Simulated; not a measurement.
```
! title: Lattice dynamics of TiSn (model cell, started as rocksalt type)
! method: DFT PBE, scalar-relativistic, plane waves, PAW
! program: unnamed code
! settings of one run: cutoff 420 eV, 12×12×12 k-mesh, 4×4×4 q-mesh, Methfessel-Paxton occupations, smearing width 0.15 eV
! cost: 1 run, 5.8 min in all on 4 threads of Arm Neoverse V2, shared host (the runs of this entry)
! notes: The structure was built from a prototype and need not be the compound’s stable phase. The program’s warnings: vibrations at or below zero. With no gap, or one that is small against the smearing, the frequencies hang on the k mesh and the smearing, most of all near Kohn anomalies. Spin-orbit coupling is left out, which can matter for the heavy elements here. The starting cell was built on a prototype and not taken from a measurement, so the phase need not exist. These are harmonic frequencies at zero temperature: anharmonic shifts, linewidths and thermal expansion are left out.
! space group (within 0.01 Å): Fm-3m
! volume per atom: 22.0 Å³
! electronic character: no gap on this mesh
! highest optical mode at the zone centre (no LO-TO term): 241 cm⁻¹
! lowest optical zone-centre mode: 241 cm⁻¹
! lowest mode on the q mesh (acoustic modes at Γ apart): -11.3 cm⁻¹
! highest frequency on the path or at a solved wavevector: 241 cm⁻¹
! imaginary modes on the 4×4×4 q mesh: yes
CELL_PARAMETERS angstrom
0.00000 2.80059 2.80059
2.80059 0.00000 2.80059
2.80059 2.80059 0.00000
ATOMIC_POSITIONS crystal
Ti 0.00000 0.00000 0.00000
Sn 0.50000 0.50000 0.50000
```

[Logs are printed without paths, hosts, clocks, repeated set-up lines and the standing remarks that a program may print on its own settings, such as how far it seeks lower states.]

[Hosts, paths, dates, database ids (printed as entryN), source tags and the programs' standing remarks are cut or masked in the printed files.]
